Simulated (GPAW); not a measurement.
**AgI: optical spectrum from first principles**

Aim: the dielectric function of AgI, and the optical constants that follow from it. The cell comes from an older database entry, whose edges can differ from later determinations, mostly by under a per cent.

Method: DFT, LDA, plane-wave PAW (GPAW data sets), scalar-relativistic, RPA, optical limit, in GPAW 26.7.0.

The database entry behind the starting cell differs from later determinations by our own check (about 0.3 % short), so it need not match the best structure at ambient conditions.

### 1. Starting point

Symmetry: F-43m, No. 216, cubic system. The conventional cell has a = 6.473 Å, b = 6.473 Å, c = 6.473 Å, α = 90.00°, β = 90.00°, γ = 90.00°. I has 4 Ag at 2.80 Å nearest. Nearest to Ag lie 4 I at 2.80 Å. Farther neighbours and most contacts between anions are not listed.

Coordinates:

```
I Ag
1.0
     0.00000    3.23650    3.23650
     3.23650    0.00000    3.23650
     3.23650    3.23650    0.00000
I Ag
1 1
Direct
  0.75000 0.75000 0.75000
  0.00000 0.00000 0.00000
```

### 2. Ground state

First the ground state: is it a metal or has it a gap?

This step: DFT, LDA, plane-wave PAW (GPAW data sets), scalar-relativistic, ground state (GPAW 26.7.0).

File gs.py:

```python
from ase import Atoms
from ase.dft.bandgap import bandgap
from gpaw import GPAW, PW, FermiDirac

atoms = Atoms(['I', 'Ag'],
              cell=[[0.000000000000, 3.236500000000, 3.236500000000],
                    [3.236500000000, 0.000000000000, 3.236500000000],
                    [3.236500000000, 3.236500000000, 0.000000000000]],
              scaled_positions=[[0.750000000000, 0.750000000000, 0.750000000000],
                                [0.000000000000, 0.000000000000, 0.000000000000]],
              pbc=[True, True, True])
atoms.calc = GPAW(mode=PW(500), xc='LDA', kpts={'size': (6, 6, 6), 'gamma': True},
                  occupations=FermiDirac(0.05), maxiter=150, txt='gs.txt')
print('energy (eV)', atoms.get_potential_energy())
print('Fermi level (eV)', atoms.calc.get_fermi_level())
print('valence electrons', atoms.calc.get_number_of_electrons())
print('gap (eV)', bandgap(atoms.calc, output=None)[0])
print('direct gap (eV)', bandgap(atoms.calc, direct=True, output=None)[0])
atoms.calc.write('gs.gpw')
```

Started as:

```console
$ OMP_NUM_THREADS=1 python gs.py
```

Numbers of over 12 decimals in the logs are rounded to 6 here.

What it wrote:

```text
__  _  _
 | _ |_)|_||  |
 |__||  | ||/\| - 26.7.0

Versions:
  Python: 3.12.14
  ASE:    3.29.0
  Numpy:  2.5.5
  Scipy:  1.18.1
  Libxc:  7.0.0

Input parameters:
  mode=PW(ecut=500.0),
  kpts=MonkhorstPack(size=(6, 6, 6), gamma=True),
  maxiter=150,
  occupations=Occupations(name='fermi-dirac', width=0.05, fixmagmom=False),
  xc=XC(name='LDA')

Diagonalizing LCAO Hamiltonian
Converting LCAO to pw mode

                      I

       Ag

Atoms  # Å, Bohr magnetons
|   | symbol |        x |        y |        z |    initial magnetic moments |
| 0 |      I | 4.854750 | 4.854750 | 4.854750 | ( 0.0000,  0.0000,  0.0000) |
| 1 |     Ag | 0.000000 | 0.000000 | 0.000000 | ( 0.0000,  0.0000,  0.0000) |

Unit cell  # Å
| periodic |        x |        y |        z |  lengths |    angles |
|      yes | 0.000000 | 3.236500 | 3.236500 | 4.577102 | 60.000000 |
|      yes | 3.236500 | 0.000000 | 3.236500 | 4.577102 | 60.000000 |
|      yes | 3.236500 | 3.236500 | 0.000000 | 4.577102 | 60.000000 |

Number of symmetries: 24
Symmetry operations  # r_c * U_cc + t_c -> r_c
|    | kind |            matrix            |
|  0 |  E   |  1, 0, 0,  0, 1, 0,  0, 0, 1 |
|  1 |  σ   |  1, 0, 0,  0, 0, 1,  0, 1, 0 |
|  2 |  σ   |  1, 0,-1,  0, 1,-1,  0, 0,-1 |
|  3 |  C3  |  1, 0,-1,  0, 0,-1,  0, 1,-1 |
|  4 |  C3  |  1,-1, 0,  0,-1, 1,  0,-1, 0 |
|  5 |  σ   |  1,-1, 0,  0,-1, 0,  0,-1, 1 |
|  6 |  σ   |  0, 1, 0,  1, 0, 0,  0, 0, 1 |
|  7 |  C3  |  0, 1, 0,  0, 0, 1,  1, 0, 0 |
|  8 |  C2  |  0, 1,-1,  1, 0,-1,  0, 0,-1 |
|  9 |  S4  |  0, 1,-1,  0, 0,-1,  1, 0,-1 |
| 10 |  C3  |  0, 0, 1,  1, 0, 0,  0, 1, 0 |
| 11 |  σ   |  0, 0, 1,  0, 1, 0,  1, 0, 0 |
| 12 |  S4  |  0, 0,-1,  1, 0,-1,  0, 1,-1 |
| 13 |  C3  |  0, 0,-1,  0, 1,-1,  1, 0,-1 |
| 14 |  S4  |  0,-1, 1,  1,-1, 0,  0,-1, 0 |
| 15 |  C2  |  0,-1, 1,  0,-1, 0,  1,-1, 0 |
| 16 |  C3  |  0,-1, 0,  1,-1, 0,  0,-1, 1 |
| 17 |  S4  |  0,-1, 0,  0,-1, 1,  1,-1, 0 |
| 18 |  S4  | -1, 1, 0, -1, 0, 1, -1, 0, 0 |
| 19 |  C3  | -1, 1, 0, -1, 0, 0, -1, 0, 1 |
| 20 |  C3  | -1, 0, 1, -1, 1, 0, -1, 0, 0 |
| 21 |  S4  | -1, 0, 1, -1, 0, 0, -1, 1, 0 |
| 22 |  σ   | -1, 0, 0, -1, 1, 0, -1, 0, 1 |
| 23 |  C2  | -1, 0, 0, -1, 0, 1, -1, 1, 0 |

BZ-sampling:
  Number of BZ points: 216
  Number of IBZ points: 16

  Monkhorst-Pack size: [6, 6, 6]
  Monkhorst-Pack shift: [0.083333, 0.083333, 0.083333]

K-points  # in reciprocal-cell coordinates
|     |                                coordinates |     weight |
|   0 | (  0.00000000,   0.00000000,   0.00000000) | 0.00462963 |
|   1 | (  0.16666667,   0.16666667,   0.00000000) | 0.02777778 |
|   2 | (  0.16666667,   0.16666667,   0.16666667) | 0.03703704 |
|   3 | (  0.33333333,   0.16666667,   0.16666667) | 0.05555556 |
|   4 | (  0.33333333,   0.33333333,  -0.33333333) | 0.05555556 |
|   5 | (  0.33333333,   0.33333333,   0.00000000) | 0.02777778 |
|   6 | (  0.33333333,   0.33333333,   0.16666667) | 0.11111111 |
|   7 | (  0.33333333,   0.33333333,   0.33333333) | 0.03703704 |
|   8 | (  0.50000000,   0.33333333,  -0.33333333) | 0.11111111 |
|   9 | (  0.50000000,   0.33333333,  -0.16666667) | 0.05555556 |
| ... |                                            |            |
|  15 | (  0.50000000,   0.50000000,   0.50000000) | 0.01851852 |

Plane wave coefficients: 1759
Cutoff: 500.0 eV

Spin-components: 1 (collinear spins)
Bands:           16
Projectors:      11
Spin-degeneracy: 2
Datatype:        complex128

Parallelization:
  kpt:    1
  domain: 1
  band:   1

Density:
  Valence electrons: 24.0
  Components: 1
  Grid points: [24 24 24]
  Charge: 0.0  # |e|

Potential:
  Grid points: [24 24 24]

species:
  I:
    name:    Iodine
    id:
    Z:       53.0
    valence: 7
    core:    46
    charge:  0.0  # [|e|]
    compensation charges:
      type: gauss
      rc: 0.37  # [Å]
      lmax: 2
    cutoffs:
      filter: 2.06  # [Å]
      core: 2.90  # [Å]
    projectors
    | kind |    occ | energy [eV] | rcut [Å] |
    |   5s |  2.000 |     -17.626 |    1.164 |
    |   5p |  5.000 |      -7.241 |    1.164 |
    |    s |        |       9.585 |    1.164 |
    |    p |        |      19.970 |    1.164 |
    |    d |        |       0.000 |    1.164 |

    Using partial waves for I as LCAO basis

  Ag:
    name:    Silver
    id:
    Z:       47.0
    valence: 17
    core:    30
    charge:  0.0  # [|e|]
    compensation charges:
      type: gauss
      rc: 0.40  # [Å]
      lmax: 2
    cutoffs:
      filter: 2.35  # [Å]
      core: 2.19  # [Å]
    projectors
    | kind |    occ | energy [eV] | rcut [Å] |
    |   5s |  1.000 |      -4.708 |    1.286 |
    |   4p |  6.000 |     -58.678 |    1.328 |
    |   5p |  0.000 |      -0.844 |    1.328 |
    |   4d | 10.000 |      -7.664 |    1.180 |
    |    s |        |      22.503 |    1.286 |
    |    d |        |      19.547 |    1.180 |

    Using partial waves for Ag as LCAO basis

Reference energy: -337848.017482  # eV

eigensolver:
  PPCG
  Converge bands: occupied
  niter=2

density mixing:
  MSR1-Mixer
  Pratt-step length: 0.05
  Maximum mixing coefficient: 0.75
  Old densities: 10
  SVD Regularization: 0.005
  Good broyden scale: 1.0
  Trust region scale: 1.0
  Backstep threshold: 4.0
  History deletion threshold: 6.0
  Fourier metric: weight=20.0, sigma=0.015

occupation numbers:
  Fermi-Dirac:
    width: 0.0500  # eV

poisson solver:
  ecut: 4000.0  # eV

xc functional:
  name: None

convergence criteria:
- Maximum [total energy] change in last 3 cyles: 0.0005 eV / valence electron
- Maximum integral of absolute [dens]ity change: 0.0001 electrons / valence electron
- Maximum integral of absolute [eigenst]ate change: 4e-08 eV^2 / valence electron
maximum number of iterations: 150

SCF iterations
|iter     |      energy | eigst |  dens |
|iter:   1||   -6.280918 | -0.49 |       |
|iter:   2||   -6.259408 | -2.68 | -1.59 |
|iter:   3||   -6.192905 | -1.90 | -1.62 |
|iter:   4||   -6.188212 | -3.29 | -2.01 |
|iter:   5||   -6.187225c| -4.07 | -2.37 |
|iter:   6||   -6.187227c| -5.87 | -3.54 |
|iter:   7||   -6.187227c| -7.07 | -3.95 |
|iter:   8||   -6.187227c| -7.82c| -5.21c|

Converged in 8 steps
SCF loop duration: 4.788 s (0.598 s/step)
Energy contributions relative to reference atoms: (reference = -337848.017482)

Energy contributions:
  Kinetic:           4.659954
  Coulomb:          -5.030202
  Zero:              0.045592
  External:          0.000000
  Xc:               -5.862572
  Entropy:          -0.000001
  Spinorbit:         0.000000
  ----------------------------
  Free energy:      -6.187228
  Extrapolated:     -6.187227

dipole moment: (-15.191883, -15.191883, -15.191883)  # |e|*Ang

Fermi level: 3.394
Eigenvalues  # (at kpt = [0.000, 0.000, 0.000])
| band index |      eig [eV] | occ [0-2] |
|          0 |       -51.196 |     2.000 |
|        ... |               |           |
|          4 |        -1.472 |     2.000 |
|          5 |        -1.472 |     2.000 |
|          6 |        -1.472 |     2.000 |
|          7 |        -0.299 |     2.000 |
|          8 |        -0.299 |     2.000 |
|          9 |         2.837 |     2.000 |
|         10 |         2.837 |     2.000 |
|         11 |         2.837 |     2.000 |
|         12 |         3.891 |     0.000 |
|         13 |         8.463 |     0.000 |
|         14 |         8.463 |     0.000 |
|         15 |         8.463 |     0.000 |

Gap: 1.054 eV
Transition (v -> c):
  (s=0, k=0, n=11, [0.00, 0.00, 0.00]) -> (s=0, k=0, n=12, [0.00, 0.00, 0.00])
No difference between direct/indirect transitions

--- standard output ---
energy (eV) -6.187227
Fermi level (eV) 3.393835
valence electrons 24.0
gap (eV) 1.054118
direct gap (eV) 1.054118
```

Elapsed: 5.9 s, on 1 thread of Arm Neoverse V2, shared host; peak memory 0.14 GiB.

This step gave:

| Quantity | Value |
| --- | --- |
| energy | -6.187 eV |
| Fermi energy | 3.394 eV |
| gap on the k-mesh | 1.054 eV |
| direct gap on the mesh | 1.054 eV |
| electrons | 24 |

There is a gap, 1.05 eV on this mesh (points off the mesh can give less), so no carriers' term is needed.

### 3. Bands for the response

At the fixed density, many empty bands are solved on the mesh of the response, since the spectrum sums over them.

This step: DFT, LDA, plane-wave PAW (GPAW data sets), scalar-relativistic, bands at fixed density (GPAW 26.7.0).

File nscf.py:

```python
from ase.dft.bandgap import bandgap
from gpaw import GPAW, FermiDirac

calc = GPAW('gs.gpw').fixed_density(kpts={'size': (10, 10, 10), 'gamma': True}, nbands=52, convergence={'bands': 46},
                                    occupations=FermiDirac(0.001), txt='nscf.txt')
print('gap (eV)', bandgap(calc, output=None)[0])
print('direct gap (eV)', bandgap(calc, direct=True, output=None)[0])
print('top band over the Fermi level (eV)', min(calc.get_eigenvalues(kpt=k)[45] for k in range(len(calc.get_ibz_k_points()))) - calc.get_fermi_level())
calc.write('full.gpw', mode='all')
```

Started as:

```console
$ OMP_NUM_THREADS=1 python nscf.py
```

What it wrote:

```text
Diagonalizing LCAO Hamiltonian
Converting LCAO to pw mode
convergence criteria:
- Maximum integral of absolute [eigenst]ate change: 4e-08 eV^2 / valence electron
maximum number of iterations: 150

SCF iterations
|iter     |      energy | eigst |  dens |
|iter:   1||             | +3.63 |       |
|iter:   2||             | +2.23 |       |
|iter:   3||             | +1.19 |       |
|iter:   4||             | -0.11 |       |
|iter:   5||             | -1.19 |       |
|iter:   6||             | -2.19 |       |
|iter:   7||             | -3.01 |       |
|iter:   8||             | -3.99 |       |
|iter:   9||             | -4.83 |       |
|iter:  10||             | -5.85 |       |
|iter:  11||             | -6.65 |       |
|iter:  12||             | -7.35 |       |
|iter:  13||             | -7.87c|       |
SCF steps: 13
  __  _  _
 | _ |_)|_||  |
 |__||  | ||/\| - 26.7.0

Versions:
  Python: 3.12.14
  ASE:    3.29.0
  Numpy:  2.5.5
  Scipy:  1.18.1
  Libxc:  7.0.0

Input parameters:
  mode=PW(ecut=500.0),
  convergence={'bands': 46},
  gpts=array([24, 24, 24]),
  kpts=MonkhorstPack(size=(10, 10, 10), gamma=True),
  maxiter=150,
  nbands=52,
  occupations=Occupations(name='fermi-dirac', width=0.001, fixmagmom=False),
  parallel={},
  xc=XC(name='LDA')

--- standard output ---
gap (eV) 1.054118
direct gap (eV) 1.054118
top band over the Fermi level (eV) 31.695620
```

Wall time 74 s (1 thread); peak memory 0.24 GiB.

(Continued in part 2 of 2.)

[Machine, clock and banner lines and Python warnings are left out of the logs.]

[Logs are printed without paths, hosts, clocks, repeated set-up lines and the standing remarks that a program may print on its own settings, such as how far it seeks lower states.]

[Hosts, paths, dates, database ids (printed as entryN), source tags and the programs' standing remarks are cut or masked in the printed files.]
